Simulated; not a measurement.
**Simulated STM of Au(111)-c(4x2)-Cu surface alloy**

What would an STM show on Au(111)-c(4x2)-Cu surface alloy at several biases?

Main program and level: unnamed code; plane-wave DFT, PBE, built-in PAW, in the first sound run; inputs show where later runs differ.

Most raw output is cut from this account.

## (1) Starting point

The cell holds 16 atoms: 15 Au and 1 Cu. Its edges and angles: a = 5.770 Å, b = 4.997 Å, c = 24.367 Å, α = 90.0°, β = 90.0°, γ = 90.0°. Vacuum lies along c.

## (2) Relaxation

The structure is relaxed first, because levels and dipoles at a surface follow the positions of the outer atoms.

Input file input.yaml:

```yaml
crystal:
  lattice:
    - [5.7699913345, 0.0, 0.0]
    - [0.0, 4.9969590753, 0.0]
    - [0.0, 0.0, 24.3667672949]
  atoms:
    - { symbol: Au, position: [0.0, 0.0, 0.3488357687] }
    - { symbol: Au, position: [0.25, 0.5, 0.3488357687] }
    - { symbol: Au, position: [0.5, 0.0, 0.3488357687] }
    - { symbol: Au, position: [0.75, 0.5, 0.3488357687] }
    - { symbol: Au, position: [0.0, 0.66666667, 0.4455079727] }
    - { symbol: Au, position: [0.25, 0.16666667, 0.4455079727] }
    - { symbol: Au, position: [0.5, 0.66666667, 0.4455079727] }
    - { symbol: Au, position: [0.75, 0.16666667, 0.4455079727] }
    - { symbol: Au, position: [0.0, 0.33333333, 0.5421801767] }
    - { symbol: Au, position: [0.25, 0.83333333, 0.5421801767] }
    - { symbol: Au, position: [0.5, 0.33333333, 0.5421801767] }
    - { symbol: Au, position: [0.75, 0.83333333, 0.5421801767] }
    - { symbol: Au, position: [0.0, 0.0, 0.6388523806] }
    - { symbol: Au, position: [0.25, 0.5, 0.6388523806] }
    - { symbol: Au, position: [0.5, 0.0, 0.6388523806] }
    - { symbol: Cu, position: [0.75, 0.5, 0.6511642313] }
kpoints:
  mp_grid: { grid: [5, 6, 1] }
hamiltonian:
  xc: pbe
scf:
  occupations: { method: fermi_dirac, width: 0.1 }
  convergence: { dr2_threshold: 1.0e-08 }
efield:
  axis: 3
  dipole_correction: true
  ramp_position: 0.97
  ramp_width: 0.06
relax:
  f_tol: 0.015
  max_steps: 90
  constraints: [{ sites: [0, 1, 2, 3, 4, 5, 6, 7] }]
output:
  write_potential: true
  write_density: true
  volumetric_format: npy
```

The run is started by

```
$ dft run input.yaml --threads 4 --pin off --max-ram 12288MiB --backend cpu --events-out ev --progress --plain --runs-dir out
```

The job ended after 3.9 min (4 threads of Arm Neoverse V2, shared host; peak memory 3 GiB).

Relaxation path:

| step | energy less that of the first step (eV) | largest force component (eV/Å) |
| --- | --- | --- |
| 1 | 0.0000 | 0.7535 |
| 2 | -0.2913 | 0.2970 |
| 3 | -0.3323 | 0.1000 |
| 4 | -0.3349 | 0.0173 |
| 5 | -0.3350 | 0.0020 |

Forces are held to the 2 operations that the run works with; a distortion that breaks them can't arise in this run.

The atoms that moved most (Å):

| atom | dx | dy | dz | length |
| --- | --- | --- | --- | --- |
| Cu16 | 0.000 | 0.007 | -0.348 | 0.348 |
| Au14 | 0.000 | 0.013 | 0.192 | 0.192 |
| Au15 | 0.027 | 0.007 | 0.187 | 0.189 |
| Au13 | -0.027 | 0.007 | 0.187 | 0.189 |
| Au12 | 0.000 | -0.003 | 0.101 | 0.101 |
| Au11 | 0.006 | 0.009 | 0.098 | 0.099 |
| Au9 | -0.006 | 0.009 | 0.098 | 0.099 |
| Au10 | 0.000 | 0.009 | 0.068 | 0.069 |

Numbers from this step:

| Item | Value |
| --- | --- |
| energy at zero smearing | -203862.1998 eV |
| work function, upper face | 5.168 eV |
| dipole along the normal | 2.04e-4 e·Å |

The relaxation took 5 steps and lowered the energy by 0.34 eV; the largest force on the free atoms ends at 0.0020 eV/Å.

The work function of the upper face is 5.17 eV.

## (3) Images and spectra

This step: plane-wave DFT, PBE, built-in PAW; Tersoff-Hamann images.

In the Tersoff-Hamann model the current follows the density of the states between the Fermi level and the bias, at the tip's place. That density is a faint tail, so the mesh is dense, empty bands are added and converged tightly, and narrow windows give the spectrum.

Input file input.yaml:

```yaml
crystal:
  lattice:
    - [5.7699913345, 0.0, 0.0]
    - [0.0, 4.9969590753, 0.0]
    - [0.0, 0.0, 24.3667672949]
  atoms:
    - { symbol: Au, position: [0.0, 0.0, 0.3488357687] }
    - { symbol: Au, position: [0.25, 0.5, 0.3488357687] }
    - { symbol: Au, position: [0.5, 0.0, 0.3488357687] }
    - { symbol: Au, position: [0.75, 0.5, 0.3488357687] }
    - { symbol: Au, position: [0.0, 0.66666667, 0.4455079727] }
    - { symbol: Au, position: [0.25, 0.16666667, 0.4455079727] }
    - { symbol: Au, position: [0.5, 0.66666667, 0.4455079727] }
    - { symbol: Au, position: [0.75, 0.16666667, 0.4455079727] }
    - { symbol: Au, position: [-0.0010318329, 0.3352335081, 0.5462067204] }
    - { symbol: Au, position: [0.25, 0.8351159657, 0.5449883061] }
    - { symbol: Au, position: [0.5010318329, 0.3352335081, 0.5462067204] }
    - { symbol: Au, position: [0.75, 0.8326494592, 0.5463058741] }
    - { symbol: Au, position: [-0.0046031872, 0.0013793913, 0.6465321569] }
    - { symbol: Au, position: [0.25, 0.502562069, 0.6467270974] }
    - { symbol: Au, position: [0.5046031872, 0.0013793913, 0.6465321569] }
    - { symbol: Cu, position: [0.75, 0.5013772215, 0.6368880662] }
kpoints:
  mp_grid: { grid: [10, 12, 1] }
hamiltonian:
  xc: pbe
scf:
  occupations: { method: fermi_dirac, width: 0.05 }
  convergence: { dr2_threshold: 1.0e-09 }
  n_extra_bands: 31
efield:
  axis: 3
  dipole_correction: true
  ramp_position: 0.97
  ramp_width: 0.06
output:
  band_densities:
    - { e_range: [-0.1, 0] }
    - { e_range: [-0.5, 0] }
    - { e_range: [-1.0, 0] }
    - { e_range: [0, 0.1] }
    - { e_range: [0, 0.5] }
    - { e_range: [0, 1.0] }
    - { e_range: [-2.0, -1.8] }
    - { e_range: [-1.8, -1.6] }
    - { e_range: [-1.6, -1.4] }
    - { e_range: [-1.4, -1.2] }
    - { e_range: [-1.2, -1.0] }
    - { e_range: [-1.0, -0.8] }
    - { e_range: [-0.8, -0.6] }
    - { e_range: [-0.6, -0.4] }
    - { e_range: [-0.4, -0.2] }
    - { e_range: [-0.2, 0.0] }
    - { e_range: [0.0, 0.2] }
    - { e_range: [0.2, 0.4] }
    - { e_range: [0.4, 0.6] }
    - { e_range: [0.6, 0.8] }
    - { e_range: [0.8, 1.0] }
    - { e_range: [1.0, 1.2] }
    - { e_range: [1.2, 1.4] }
    - { e_range: [1.4, 1.6] }
    - { e_range: [1.6, 1.8] }
    - { e_range: [1.8, 2.0] }
  band_residual_tolerance: 0.0001
  dos: { projected: true, e_range: [-5, 4] }
  write_potential: true
  write_density: true
  volumetric_format: npy
```

It took 4.3 min on 4 threads; peak memory 6.4 GiB; 17 min of CPU time.

Numbers from this step:

- energy at zero smearing: -203862.2620 eV
- dipole along the normal: 2.69e-4 e·Å
- decay constant at -0.1 V: 1.206 Å⁻¹
- decay constant at -0.5 V: 1.224 Å⁻¹
- decay constant at -1 V: 1.239 Å⁻¹
- decay constant at +0.1 V: 1.254 Å⁻¹
- decay constant at +0.5 V: 1.160 Å⁻¹
- decay constant at +1 V: 1.141 Å⁻¹

Tip height over the top atom over a1 and a2. Constant current at the density 1.619e-04 e/Å^3, sample bias +0.5 V.

Ten even steps from '_' (2.82 Å) to '@' (3.10 Å):
```
@@@@@@%%######%%@@@@@@@@%%####**####%%@@
@@@@%%%%######%%%%@@@@%%%%##******##%%%%
%%%%%%%%######%%%%%%%%##****++++++****##
**##################****++====--====++**
++**####%%%%%%####**++====--::::::--====
++**##%%%%@@%%%%##**++--::::......::::--
==**##%%@@@@@@%%##**==--....______....--
==++##%%@@@@@@%%##++==::..__________..::
==++##%%@@@@@@%%##++==::..__________..::
==++##%%@@@@@@%%##++==::..__________..::
==++##%%%%@@%%%%##++==::....______....::
==++**##%%%%%%##**++==--::..........::--
++****##########****++==----::::::----==
**##################****++==------==++**
##########**############**++++==++++**##
%%%%%%##########%%%%%%%%####******####%%
@@@@%%%%######%%%%@@@@@@%%####**####%%@@
@@@@@@%%######%%@@@@@@@@@@%%######%%@@@@
```
Columns: a1 from 0 to 0.95; rows upwards: a2 from 0 to 0.944.

Tip height over the top atom over a1 and a2. Constant current at the density 5.110e-06 e/Å^3, sample bias +0.5 V.

Ten even steps from '_' (4.39 Å) to '@' (4.54 Å):
```
@@@@@@@@@@@@@@@@@@@@@@%%%%##########%%%%
@@@@@@@@@@@@@@@@@@@@@@%%####******####%%
%%%%@@@@@@@@@@@@@@%%%%####**++++++**####
##%%@@@@@@@@@@@@@@%%##****++======++****
**##%%@@@@@@@@@@%%##**++====------====++
**##%%@@@@@@@@@@%%##**==--::::::::::--==
++**%%@@@@@@@@@@%%**++==::....__....::==
++**##%%@@@@@@%%##**++--::..______..::--
==**##%%@@@@@@%%##**==--::__________::--
++**##%%@@@@@@%%##**++--::..______..::--
++**##%%@@@@@@%%##**++--::....__....::--
++**##%%%%@@%%%%##**++==--::::..::::--==
**##%%%%%%@@%%%%%%##**++==----------==++
####%%%%@@@@@@%%%%####**++++======++++**
%%%%%%@@@@@@@@@@%%%%%%##****++++++****##
%%@@@@@@@@@@@@@@@@@@%%%%####******####%%
@@@@@@@@@@@@@@@@@@@@@@%%%%##########%%%%
@@@@@@@@@@@@@@@@@@@@@@@@%%%%######%%%%@@
```
Columns: a1 from 0 to 0.95; rows upwards: a2 from 0 to 0.944.

Tip height over the top atom over a1 and a2. Constant current at the density 1.191e-05 e/Å^3, sample bias +1 V.

Ten even steps from '0' (4.41 Å) to '9' (4.54 Å):
```
99999999999998888899
99999999999887777788
89999999998876666678
78899999887765545567
67899999876544333445
67899999876432222234
56899999865421101124
56799999765321000123
46789998764320000023
56789998765321000123
56789998765421111124
56789998765433222334
67888988876554333455
78888888887665555566
88899999888877666778
99999999999888777888
99999999999998888899
99999999999998888899
```
Columns: a1 from 0 to 0.95; rows upwards: a2 from 0 to 0.944.

Tip height over the top atom over a1 and a2. Constant current at the density 1.199e-04 e/Å^3, sample bias -0.5 V.

Ten even steps from '0' (2.82 Å) to '9' (3.10 Å):
```
99988788999988777889
99887778899887666788
78877777887766555667
67777777776654434456
56777877765433222334
45778887754321111123
45789998754211000112
45789998754210000012
35789998753210000012
45789998754210000012
45788988754210000012
45678887654321111123
56677777665432222234
67777777776654333456
77777777777765545567
88887778888877666778
99987778999987777789
99988788999998777899
```
Columns: a1 from 0 to 0.95; rows upwards: a2 from 0 to 0.944.

Density over a1 and a2. Constant height 4.5 Å over the top atom, sample bias +1 V.

Ten even steps from '0' (0.97 × 1e-5 e/Å³) to '9' (1.29 × 1e-5 e/Å³):
```
99999999999988878889
99999999999887777788
88999999988776656677
78899999887655444556
67899999876543333345
56789998765432111234
46789998764321000123
46789998764310000013
45789998754210000012
45789998754311000113
46789998764321101123
56788988765432212234
67788888776543333345
77888888877655444556
88888888888776666677
99999999999887777788
99999999999988878889
99999999999998888899
```
Columns: a1 from 0 to 0.95; rows upwards: a2 from 0 to 0.944.

The local density of states 4 A over the top atom by energy, zero at the Fermi level; values in e/(Å³ eV):

| energy (eV) | mean over the cell | over Cu (atom 16) | over Au (atom 13) |
| --- | --- | --- | --- |
| -1.90 | 8.8e-6 | 4.8e-6 | 1.1e-5 |
| -1.70 | 1.1e-5 | 5.9e-6 | 1.5e-5 |
| -1.50 | 5.7e-6 | 4.9e-6 | 5.9e-6 |
| -1.30 | 5.2e-6 | 4.6e-6 | 6.5e-6 |
| -1.10 | 1.3e-5 | 1.1e-5 | 1.4e-5 |
| -0.90 | 1.1e-5 | 8.0e-6 | 1.2e-5 |
| -0.70 | 1.9e-5 | 1.5e-5 | 2.2e-5 |
| -0.50 | 1.6e-5 | 1.1e-5 | 1.8e-5 |
| -0.30 | 2.1e-5 | 1.6e-5 | 2.4e-5 |
| -0.10 | 2.4e-5 | 1.7e-5 | 2.7e-5 |
| -0.05 | 3.8e-5 | 2.9e-5 | 4.3e-5 |
| 0.05 | 2.6e-5 | 1.8e-5 | 2.9e-5 |
| 0.10 | 1.8e-5 | 1.4e-5 | 2.1e-5 |
| 0.30 | 4.0e-5 | 3.0e-5 | 4.4e-5 |
| 0.50 | 3.5e-5 | 2.9e-5 | 3.9e-5 |
| 0.70 | 3.7e-5 | 2.5e-5 | 4.0e-5 |
| 0.90 | 5.7e-5 | 4.8e-5 | 6.5e-5 |
| 1.10 | 2.3e-5 | 1.6e-5 | 2.7e-5 |
| 1.30 | 6.5e-5 | 5.0e-5 | 6.9e-5 |
| 1.50 | 3.7e-5 | 3.1e-5 | 4.2e-5 |
| 1.70 | 6.2e-5 | 5.3e-5 | 6.8e-5 |
| 1.90 | 3.6e-5 | 2.8e-5 | 4.2e-5 |

States from -0.5 to 0 eV. Table of planar mean of the window's density by height over the top atom:

| height over the top atom (Å) | planar mean of the window's density (e/Å³) |
| --- | --- |
| 1.50 | 0.00318 |
| 1.75 | 0.00195 |
| 2.00 | 0.00115 |
| 2.25 | 6.7e-4 |
| 2.50 | 3.8e-4 |
| 2.75 | 2.1e-4 |
| 3.00 | 1.2e-4 |
| 3.25 | 6.6e-5 |
| 3.50 | 3.6e-5 |
| 3.75 | 2.0e-5 |
| 4.00 | 1.1e-5 |
| 4.25 | 5.8e-6 |
| 4.50 | 3.1e-6 |
| 4.75 | 1.7e-6 |
| 5.00 | 9.0e-7 |
| 5.25 | 4.8e-7 |
| 5.50 | 2.6e-7 |
| 5.75 | 1.4e-7 |
| 6.00 | 7.3e-8 |
| 6.25 | 3.9e-8 |
| 6.50 | 2.1e-8 |
| 6.75 | 1.1e-8 |
| 7.00 | 5.7e-9 |

Projected DOS per atom over height of the atomic layer and energy from the Fermi level. Layers: Au4 Au4 Au4 CuAu3 from below.

Values in states/eV, 22 rows by 4 columns, each cell a mean:
```
0.20 0.24 0.25 0.21
0.14 0.13 0.12 0.11
0.13 0.14 0.14 0.11
0.13 0.17 0.17 0.12
0.14 0.17 0.18 0.14
0.20 0.20 0.21 0.19
0.18 0.21 0.21 0.18
0.24 0.25 0.24 0.24
0.24 0.22 0.22 0.25
0.27 0.26 0.26 0.28
0.28 0.23 0.24 0.30
0.27 0.24 0.25 0.31
0.31 0.25 0.27 0.55
0.82 0.63 0.99 3.68
2.45 2.59 2.18 2.93
2.73 2.08 1.78 2.75
2.55 1.77 1.58 2.53
2.37 1.55 2.10 2.42
2.43 1.44 1.80 2.57
3.03 2.50 2.48 2.19
2.34 2.22 2.23 1.81
1.48 2.30 2.24 1.17
```
Columns: height of the atomic layer (Å) from 8.5 to 15.7; rows upwards: energy from the Fermi level (eV) from -4.97 to 3.92.

Band density in the ca plane at fractional y = 0.500, with atoms of Au and Cu within 0.2 Å of it.

Ten steps, logarithmic in the rise over the least value, from '0' (0.000 Å⁻³) to '9' (0.063 Å⁻³), each cell a mean:
```
01122222112111111112222222222110000000000000
11233443212211111112222244332210000000000000
12344555211221111122222368643210000000000000
12344665301222111222221489743210000000000000
12344555211221111122222367643210000000000000
11233443212211111112222244332210000000000000
01122222112111111112222222222110000000000000
01122221112111111111121122322210000000000000
01223332111111111111121134433211000000000000
12334554211111111111111245544321000000000000
12344655301122111112111245644321000000000000
12344655301122111112111245644321000000000000
12334554211111111111111245544321000000000000
01223332111111111111121134433211000000000000
01122211112111111111121122222210000000000000
```
Columns run along c (16.0 Å, from fractional 0.26 to 0.92 of the cell), rows up along a (5.8 Å). Atoms in or near the plane, at fractional coordinates: Au at (0.35, 0.25), Au at (0.35, 0.75), Au at (0.65, 0.25), Cu at (0.64, 0.75).

Band density in the ca plane at fractional y = 0.500, with atoms of Au and Cu within 0.2 Å of it.

Values in Å⁻³, 8 rows by 16 columns, each cell a mean:
```
0.00 0.01 0.01 0.00 0.01 0.00 0.01 0.01 0.01 0.01 0.00 0.00 0.00 0.00 0.00 0.00
0.00 0.02 0.04 0.00 0.00 0.00 0.00 0.01 0.02 0.11 0.01 0.00 0.00 0.00 0.00 0.00
0.00 0.02 0.03 0.00 0.01 0.00 0.00 0.01 0.01 0.06 0.01 0.00 0.00 0.00 0.00 0.00
0.00 0.01 0.01 0.00 0.01 0.00 0.01 0.01 0.00 0.01 0.00 0.00 0.00 0.00 0.00 0.00
0.00 0.01 0.01 0.00 0.01 0.00 0.01 0.01 0.00 0.01 0.01 0.00 0.00 0.00 0.00 0.00
0.00 0.02 0.04 0.00 0.00 0.00 0.00 0.00 0.01 0.04 0.01 0.00 0.00 0.00 0.00 0.00
0.00 0.02 0.03 0.00 0.00 0.00 0.00 0.00 0.01 0.03 0.01 0.00 0.00 0.00 0.00 0.00
0.00 0.01 0.01 0.00 0.01 0.00 0.01 0.01 0.00 0.01 0.01 0.00 0.00 0.00 0.00 0.00
```
Columns run along c (16.0 Å, from fractional 0.26 to 0.92 of the cell), rows up along a (5.8 Å). Atoms in or near the plane, at fractional coordinates: Au at (0.35, 0.25), Au at (0.35, 0.75), Au at (0.65, 0.25), Cu at (0.64, 0.75).

Band density in the ca plane at fractional y = 0.500, with atoms of Au and Cu within 0.2 Å of it.

Ten steps, logarithmic in the rise over the least value, from '0' (0.00 Å⁻³) to '9' (0.69 Å⁻³), each cell a mean:
```
01122221112232211223221111111100000000000000
01223342111222111122211133221100000000000000
01233554201111111111111367532100000000000000
01244555301111111111111489742100000000000000
01233554201111111111111367532100000000000000
01223332111222111122211133221100000000000000
01122221112232211223221111111100000000000000
00112211112232211233221111221100000000000000
01122332111222111122211122322110000000000000
01233443111121111112111134433210000000000000
01234554301111111111110245544310000000000000
01234554301111111111110245544310000000000000
01233443111121111112111134433210000000000000
01122232111222111122211122222110000000000000
00112211112232211233221111221100000000000000
```
Columns run along c (16.0 Å, from fractional 0.26 to 0.92 of the cell), rows up along a (5.8 Å). Atoms in or near the plane, at fractional coordinates: Au at (0.35, 0.25), Au at (0.35, 0.75), Au at (0.65, 0.25), Cu at (0.64, 0.75).

By hand: a state at energy E under a flat barrier decays with κ = 0.512 √(barrier in eV) Å⁻¹. For the window at +0.1 V the mean barrier is 5.17 − (+0.05) = 5.12 eV, so κ = 1.16 Å⁻¹ for states at the zone centre; the fit gives 1.25 Å⁻¹. It is larger, as for states with momentum along the surface, which decay faster.

Over the biases and setpoints the corrugation runs from 0.13 to 0.30 Å.

[end of part 1 of 2]

[Logs are printed without paths, hosts, clocks, repeated set-up lines and the standing remarks that a program may print on its own settings, such as how far it seeks lower states.]

[Hosts, paths, dates, database ids (printed as entryN), source tags and the programs' standing remarks are cut or masked in the printed files.]
